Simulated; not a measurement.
# AlAs monolayer: optical mode 1 A1 against strain, fitted and tested on a withheld row

System: AlAs monolayer, 1 Al and 1 As in the cell. From the study “AlAs monolayer under biaxial strain in the plane of the sheet”.

Method: DFT PBEsol, scalar-relativistic, plane waves, PAW; PAW set soft_1. Settings shared by all rows: cutoff 420 eV, 9×9×1 k-mesh. These are harmonic frequencies at zero temperature: anharmonic shifts, linewidths and thermal expansion are left out. The starting cell was built on a prototype and not taken from a measurement. The PAW files were made for PBE; the program adapts parts of them to the functional of the run, but their partial waves stay those of PBE, an approximation that was not tested in this session. Only the zone centre was solved, so an instability at another wavevector cannot show here. In a sheet the LO-TO splitting vanishes at the zone centre, so no such term is missing here.

Optical modes are counted from below at rest and tracked from member to member by their patterns, and modes that stay within 0.3 cm⁻¹ of each other stand once; labels, where given, are those at rest; the cell is clamped and the atoms are relaxed.

Computed values, one withheld:

```csv
strain (%),optical mode 1 A1 (cm⁻¹)
-3,179.0
-2,?
-1,145.8
0,129.9
1,114.3
2,99.7
3,86.4
4,75.5
5,68.0
```

Fit the rows given and predict the optical mode 1 A1 at strain = -2 %.

**Law.** A mode that keeps its pattern shifts smoothly with strain, linearly at first; a cubic holds the slope and its change. In symbols, ω = c0 + c1 x + c2 x² + c3 x³, x in %, with optical mode 1 A1 in cm⁻¹.

**Fit.** Least squares on 8 rows gives c0 = 129.792, c1 = -16.151, c2 = 0.32694 and c3 = 0.084662.

| strain (%) | computed | fit | computed − fit |
| --- | --- | --- | --- |
| -3 | 179.0 | 178.90 | 0.10 |
| -1 | 145.8 | 146.19 | -0.39 |
| 0 | 129.9 | 129.79 | 0.11 |
| 1 | 114.3 | 114.05 | 0.25 |
| 2 | 99.7 | 99.48 | 0.22 |
| 3 | 86.4 | 86.57 | -0.17 |
| 4 | 75.5 | 75.84 | -0.34 |
| 5 | 68.0 | 67.79 | 0.21 |

At zero strain the mode shifts by -16.2 cm⁻¹, or -12.4 %, for each percent of strain.

**Prediction.** At strain = -2 % the law predicts 162.72 cm⁻¹. The computed value is 162.4 cm⁻¹, 0.32 below the prediction (0.2 % of it). The row lies between fitted rows, so this is an interpolation. The miss is 1.3 times the rms residual of the fit, 0.24.

Measured cost of this study's runs, whether or not they are used above (PBEsol, AlAs, 2 atoms, k-mesh 9×9×1, cutoff 420 eV), all on 4 threads of Arm Neoverse V1, shared host:

| run | runs | wall time |
| --- | --- | --- |
| cell relaxation | 2 | 5.5 to 13 s each |
| DFPT phonons | 9 | 16 to 22 s each |
| relaxation of atoms | 8 | 8.1 to 9 s each |

[Logs are printed without paths, hosts, clocks, repeated set-up lines and the standing remarks that a program may print on its own settings, such as how far it seeks lower states.]

[Hosts, paths, dates, database ids (printed as entryN), source tags and the programs' standing remarks are cut or masked in the printed files.]
